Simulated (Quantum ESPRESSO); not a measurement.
# Band extrema and thermoelectric coefficients of BN

How do electrons and holes move in BN? Find the band edges, their curvature and the transport coefficients against doping.

Program: Quantum ESPRESSO 7.5. Level of theory: DFT PBEsol, scalar-relativistic, plane waves, GBRV ultrasoft pseudopotentials. Results are calculated unless marked as measured.

This is a report of a sequence of runs, with most program output left out.

## Step 1: Set-up

The structure is cubic, space group F-43m (No. 216). Conventional cell: a = 3.616 Å, b = 3.616 Å, c = 3.616 Å, α = 90.00°, β = 90.00°, γ = 90.00°. Nearest to B lie 4 N at 1.57 Å. Nearest to N lie 4 B at 1.57 Å. Farther neighbours and most contacts between anions are not listed.

## Step 2: A first look on a coarse mesh

A cheap first run: it tells metal from semiconductor and sets the mesh and the occupations of what follows.

probe.in reads:

```
&control
   calculation = 'scf'
   prefix = 'x'
   outdir = './tmp'
   pseudo_dir = './pseudo'
   tprnfor = .true.
   tstress = .true.
   verbosity = 'high'
/
&system
   ibrav = 0
   nat = 2
   ntyp = 2
   ecutwfc = 45.0
   ecutrho = 270.0
   occupations = 'smearing'
   smearing = 'gaussian'
   degauss = 0.01
/
&electrons
   conv_thr = 1.0d-07
   mixing_beta = 0.7
   electron_maxstep = 100
/
ATOMIC_SPECIES
 B      10.8100  B.upf
 N      14.0070  N.upf
CELL_PARAMETERS angstrom
     0.000000000    1.808000000    1.808000000
     1.808000000    0.000000000    1.808000000
     1.808000000    1.808000000    0.000000000
ATOMIC_POSITIONS crystal
 B      0.000000000   0.000000000   0.000000000
 N      0.250000000   0.250000000   0.250000000
K_POINTS automatic
 8 8 8 0 0 0
```

Started as:

```console
> OMP_NUM_THREADS=1 mpirun -n 4 pw.x -nk 4 -in probe.in > probe.out
```

The job ended after 1.2 s (4 MPI ranks of Arm Neoverse V2, shared host; peak memory 0.08 GiB).

A gap read on the k-mesh alone can miss the band edges.

Numbers from this step:

```yaml
free_energy: -362.5652 eV
energy_per_atom: -181.2826 eV
volume_per_atom: 5.910 Å³
pressure: -2.698 GPa
gap_on_the_ground_state_mesh: 4.284 eV
```

The cell starts stretched (-2.7 GPa), and the mesh shows a gap of 4.28 eV.

## Step 3: Relaxation

Gaps and masses hang on the geometry, which is therefore relaxed at this level first.

relax.in reads:

```
&control
   calculation = 'vc-relax'
   prefix = 'x'
   outdir = './tmp'
   pseudo_dir = './pseudo'
   tprnfor = .true.
   tstress = .true.
   forc_conv_thr = 2.0d-05
   etot_conv_thr = 1.0d-07
   nstep = 40
/
&system
   ibrav = 0
   nat = 2
   ntyp = 2
   ecutwfc = 45.0
   ecutrho = 270.0
   occupations = 'fixed'
   nbnd = 6
/
&electrons
   conv_thr = 1.0d-11
   mixing_beta = 0.7
   electron_maxstep = 100
/
&ions
/
&cell
   press_conv_thr = 0.1
/
ATOMIC_SPECIES
 B      10.8100  B.upf
 N      14.0070  N.upf
CELL_PARAMETERS angstrom
     0.000000000    1.808000000    1.808000000
     1.808000000    0.000000000    1.808000000
     1.808000000    1.808000000    0.000000000
ATOMIC_POSITIONS crystal
 B      0.000000000   0.000000000   0.000000000
 N      0.250000000   0.250000000   0.250000000
K_POINTS automatic
 10 10 10 0 0 0
```

Started as:

```console
> OMP_NUM_THREADS=1 mpirun -n 4 pw.x -nk 4 -in relax.in > relax.out
```

The job ended after 3.7 s (4 MPI ranks; peak memory 0.08 GiB).

The steps of the relaxation:

```
step  energy less that of the first step (eV)  largest force (eV/Å)  volume (Å³)
   1                                   0.0000                0.0000        11.82
   2                                  -0.0001                0.0000        11.66
   3                                  -0.0007                0.0000        11.74
   4                                  -0.0007                0.0000        11.74
   5                                  -0.0007                0.0000        11.74
```

```
conventional cell, symmetrised  before  after  change
                         a (Å)   3.616  3.607  -0.2 %
                         b (Å)   3.616  3.607  -0.2 %
                         c (Å)   3.616  3.607  -0.2 %
              volume (Å³/atom)    5.91   5.87  -0.7 %
```

The relaxed structure:

```
CELL_PARAMETERS angstrom
0.00000 1.80373 1.80373
1.80373 0.00000 1.80373
1.80373 1.80373 0.00000
ATOMIC_POSITIONS crystal
B 0.00000 0.00000 0.00000
N 0.25000 0.25000 0.25000
```

This step gave:

```yaml
free_energy: -362.5662 eV
energy_per_atom: -181.2831 eV
volume_per_atom: 5.868 Å³
pressure: -0.02200 GPa
gap_on_the_ground_state_mesh: 4.291 eV
```

The cell shrank by 0.7 % in volume.

## Step 4: Ground state

The self-consistent density of the unstrained cell, on which its band runs build.

scf.in reads:

```
&control
   calculation = 'scf'
   prefix = 'x'
   outdir = './tmp'
   pseudo_dir = './pseudo'
   tprnfor = .true.
   tstress = .true.
/
&system
   ibrav = 0
   nat = 2
   ntyp = 2
   ecutwfc = 45.0
   ecutrho = 270.0
   occupations = 'fixed'
   nbnd = 6
/
&electrons
   conv_thr = 1.0d-12
   mixing_beta = 0.7
   electron_maxstep = 100
/
ATOMIC_SPECIES
 B      10.8100  B.upf
 N      14.0070  N.upf
CELL_PARAMETERS angstrom
     0.000000000    1.803730667    1.803730667
     1.803730667    0.000000000    1.803730667
     1.803730667    1.803730667    0.000000000
ATOMIC_POSITIONS crystal
 B      0.000000000   0.000000000   0.000000000
 N      0.250000000   0.250000000   0.250000000
K_POINTS automatic
 10 10 10 0 0 0
```

Started as:

```console
> OMP_NUM_THREADS=1 mpirun -n 4 pw.x -nk 4 -in scf.in > scf.out
```

It took 1.6 s on 4 MPI ranks; peak memory 0.08 GiB.

This step gave:

```
free energy : -362.5661 eV
pressure    : -0.01300 GPa
```

At this level the gap is 4.29 eV on the k-mesh of the self-consistent run, which can miss the band edges.

## Step 5: Band mesh and path

Transport needs the bands over the whole zone. They are solved at fixed density on 18×18×18 points, with empty bands.

nscf.in reads:

```
&control
  verbosity = 'high'
   calculation = 'nscf'
   prefix = 'x'
   outdir = './tmp'
   pseudo_dir = './pseudo'
/
&system
  nbnd = 12
   ibrav = 0
   nat = 2
   ntyp = 2
   ecutwfc = 45.0
   ecutrho = 270.0
   occupations = 'fixed'
/
&electrons
  diago_full_acc = .true.
  diago_thr_init = 1.0d-9
   conv_thr = 1.0d-12
   mixing_beta = 0.7
   electron_maxstep = 100
/
ATOMIC_SPECIES
 B      10.8100  B.upf
 N      14.0070  N.upf
CELL_PARAMETERS angstrom
     0.000000000    1.803730667    1.803730667
     1.803730667    0.000000000    1.803730667
     1.803730667    1.803730667    0.000000000
ATOMIC_POSITIONS crystal
 B      0.000000000   0.000000000   0.000000000
 N      0.250000000   0.250000000   0.250000000
K_POINTS automatic
 18 18 18 0 0 0
```

Started as:

```console
> OMP_NUM_THREADS=1 mpirun -n 4 pw.x -nk 4 -in nscf.in > nscf.out
```

Elapsed: 2.8 s, on 4 MPI ranks; peak memory 0.08 GiB.

Numbers from this step:

```
gap on the band mesh : 4.291 eV
```

## Step 6: Bands along a path

The levels are followed along a path through the zone.

A path through the symmetry points, for the eye.

bands.in, as its differences from nscf.in of step 5:

```diff
@@ -2,3 +2,3 @@
   verbosity = 'high'
-   calculation = 'nscf'
+   calculation = 'bands'
    prefix = 'x'
@@ -33,3 +33,12 @@
  N      0.250000000   0.250000000   0.250000000
-K_POINTS automatic
- 18 18 18 0 0 0
+K_POINTS crystal
+ 50
+   0.000000000  0.000000000  0.000000000 1
+  -0.062500000 -0.062500000  0.000000000 1
+  -0.125000000 -0.125000000  0.000000000 1
+  -0.187500000 -0.187500000  0.000000000 1
+  -0.250000000 -0.250000000  0.000000000 1
+  -0.312500000 -0.312500000  0.000000000 1
+  -0.375000000 -0.375000000  0.000000000 1
+  -0.437500000 -0.437500000  0.000000000 1
+      [... 42 more points cut here ...]
```

Started as:

```console
> OMP_NUM_THREADS=1 mpirun -n 4 pw.x -nk 4 -in bands.in > bands.out
```

The job ended after 1.3 s (4 MPI ranks; peak memory 0.08 GiB; 4.9 s of CPU time).

The electronic bands at the labelled points (eV, zero at the Fermi or highest occupied level of the dense run; v1 is the highest filled band, c1 the lowest empty one):

```
    point      v3     v2     v1     c1     c2     c3
        Γ    0.00   0.00   0.00   8.80   8.80   8.80
  halfway   -3.99  -3.06  -3.06   6.71  11.49  13.47
        X   -9.01  -4.97  -4.97   4.29   9.13  18.00
  halfway   -8.79  -6.06  -4.76   5.26  10.08  17.39
        U   -8.19  -7.81  -4.13   6.77  12.83  15.87
jump to K   -8.19  -7.81  -4.13   6.77  12.83  15.87
  halfway   -5.80  -3.98  -1.13  10.64  10.70  11.16
        Γ    0.00   0.00   0.00   8.80   8.80   8.80
  halfway   -5.54  -1.14  -1.14   9.66  10.33  10.33
        L  -10.84  -1.96  -1.96  10.19  10.66  10.66
  halfway   -9.83  -4.88  -3.50   9.47  11.18  14.44
        W   -7.63  -7.10  -6.63   9.47  13.36  14.37
  halfway   -8.59  -5.87  -5.79   6.38  10.81  16.30
        X   -9.01  -4.97  -4.97   4.29   9.13  18.00
```

On this path the gap is indirect, 4.29 eV, with the valence top at Γ and the conduction bottom at X. The least direct gap is 8.80 eV.

## Step 7: Effective masses

Central differences along 13 directions give the curvature at each extremum. Two step lengths are used, which the caption names.

Changes to bands.in since step 6:

```diff
@@ -34,11 +34,11 @@
 K_POINTS crystal
- 50
-   0.000000000  0.000000000  0.000000000 1
-  -0.062500000 -0.062500000  0.000000000 1
-  -0.125000000 -0.125000000  0.000000000 1
-  -0.187500000 -0.187500000  0.000000000 1
-  -0.250000000 -0.250000000  0.000000000 1
-  -0.312500000 -0.312500000  0.000000000 1
-  -0.375000000 -0.375000000  0.000000000 1
-  -0.437500000 -0.437500000  0.000000000 1
-      [... 42 more points cut here ...]
+ 106
+   0.000000000 -0.500000000 -0.500000000 1
+   0.000000000 -0.488517094 -0.488517094 1
+   0.011482906 -0.500000000 -0.488517094 1
+   0.011482906 -0.488517094 -0.500000000 1
+   0.008119641 -0.491880359 -0.483760719 1
+  -0.008119641 -0.491880359 -0.500000000 1
+   0.008119641 -0.483760719 -0.491880359 1
+  -0.008119641 -0.500000000 -0.491880359 1
+      [... 98 more points cut here ...]
```

Wall time 2.1 s (4 MPI ranks); peak memory 0.08 GiB; 8.3 s of CPU time.

Numbers from this step:

```
gap                             : 4.291 eV
least direct gap at the extrema : 8.800 eV
```

Principal masses from central differences at 0.008 and 0.03 1/Å; none where several bands meet, where no mass tensor could be fitted or where the gap at the point is too small for a parabola; 0.04 and 0.08 1/Å away from Γ, extrapolated to zero step, since the plane-wave count jumps with k. Band extrema:

```
      band  point  k1    k2    k3  valleys in the zone  degeneracy  E - E_VBM (eV)  direct gap there (eV)  m1 (m_e)  m2 (m_e)  m3 (m_e)  DOS mass of one valley (m_e)  conductivity mass (m_e)  non-parabolicity (1/eV)
conduction      X   0  -0.5  -0.5                    3           1           4.291                  9.264     0.295     0.295     0.894                         0.427                    0.379                        -
   valence      Γ   0     0     0                    1           3               0                    8.8         -         -         -                             -                        -                        -
```

Cartesian directions of the cell. Directional masses, by row:

```
      band  point  branch from the edge  offset from the edge (eV)  m along 100 (m_e)  m along 010 (m_e)  m along 001 (m_e)  m along 110 (m_e)  m along 101 (m_e)  m along 011 (m_e)  m along 111 (m_e)
conduction      X                     1                          0              0.893              0.295              0.295              0.443              0.443              0.295              0.379
   valence      Γ                     1                          0               0.52               0.52               0.52                  4                  4                  4               1.24
   valence      Γ                     2                          0               0.52               0.52               0.52               0.52               0.52               0.52               1.24
   valence      Γ                     3                          0               0.51               0.51               0.51              0.275              0.275              0.275              0.238
```

The band alignment (eV, zero at the valence-band maximum):

```
              energy (eV)
conduction X         4.29
   valence Γ         0.00
   valence Γ         0.00
   valence Γ         0.00
```

The refined gap is 4.291 eV, within a few meV of the value on the ground-state mesh. The valence top is threefold here, which spin–orbit coupling would split.

(Continued in part 2 of 2.)

[Launcher and loader lines and one remark on files are left out of these logs.]

[Logs are printed without paths, hosts, clocks, repeated set-up lines and the standing remarks that a program may print on its own settings, such as how far it seeks lower states.]

[Hosts, paths, dates, database ids (printed as entryN), source tags and the programs' standing remarks are cut or masked in the printed files.]
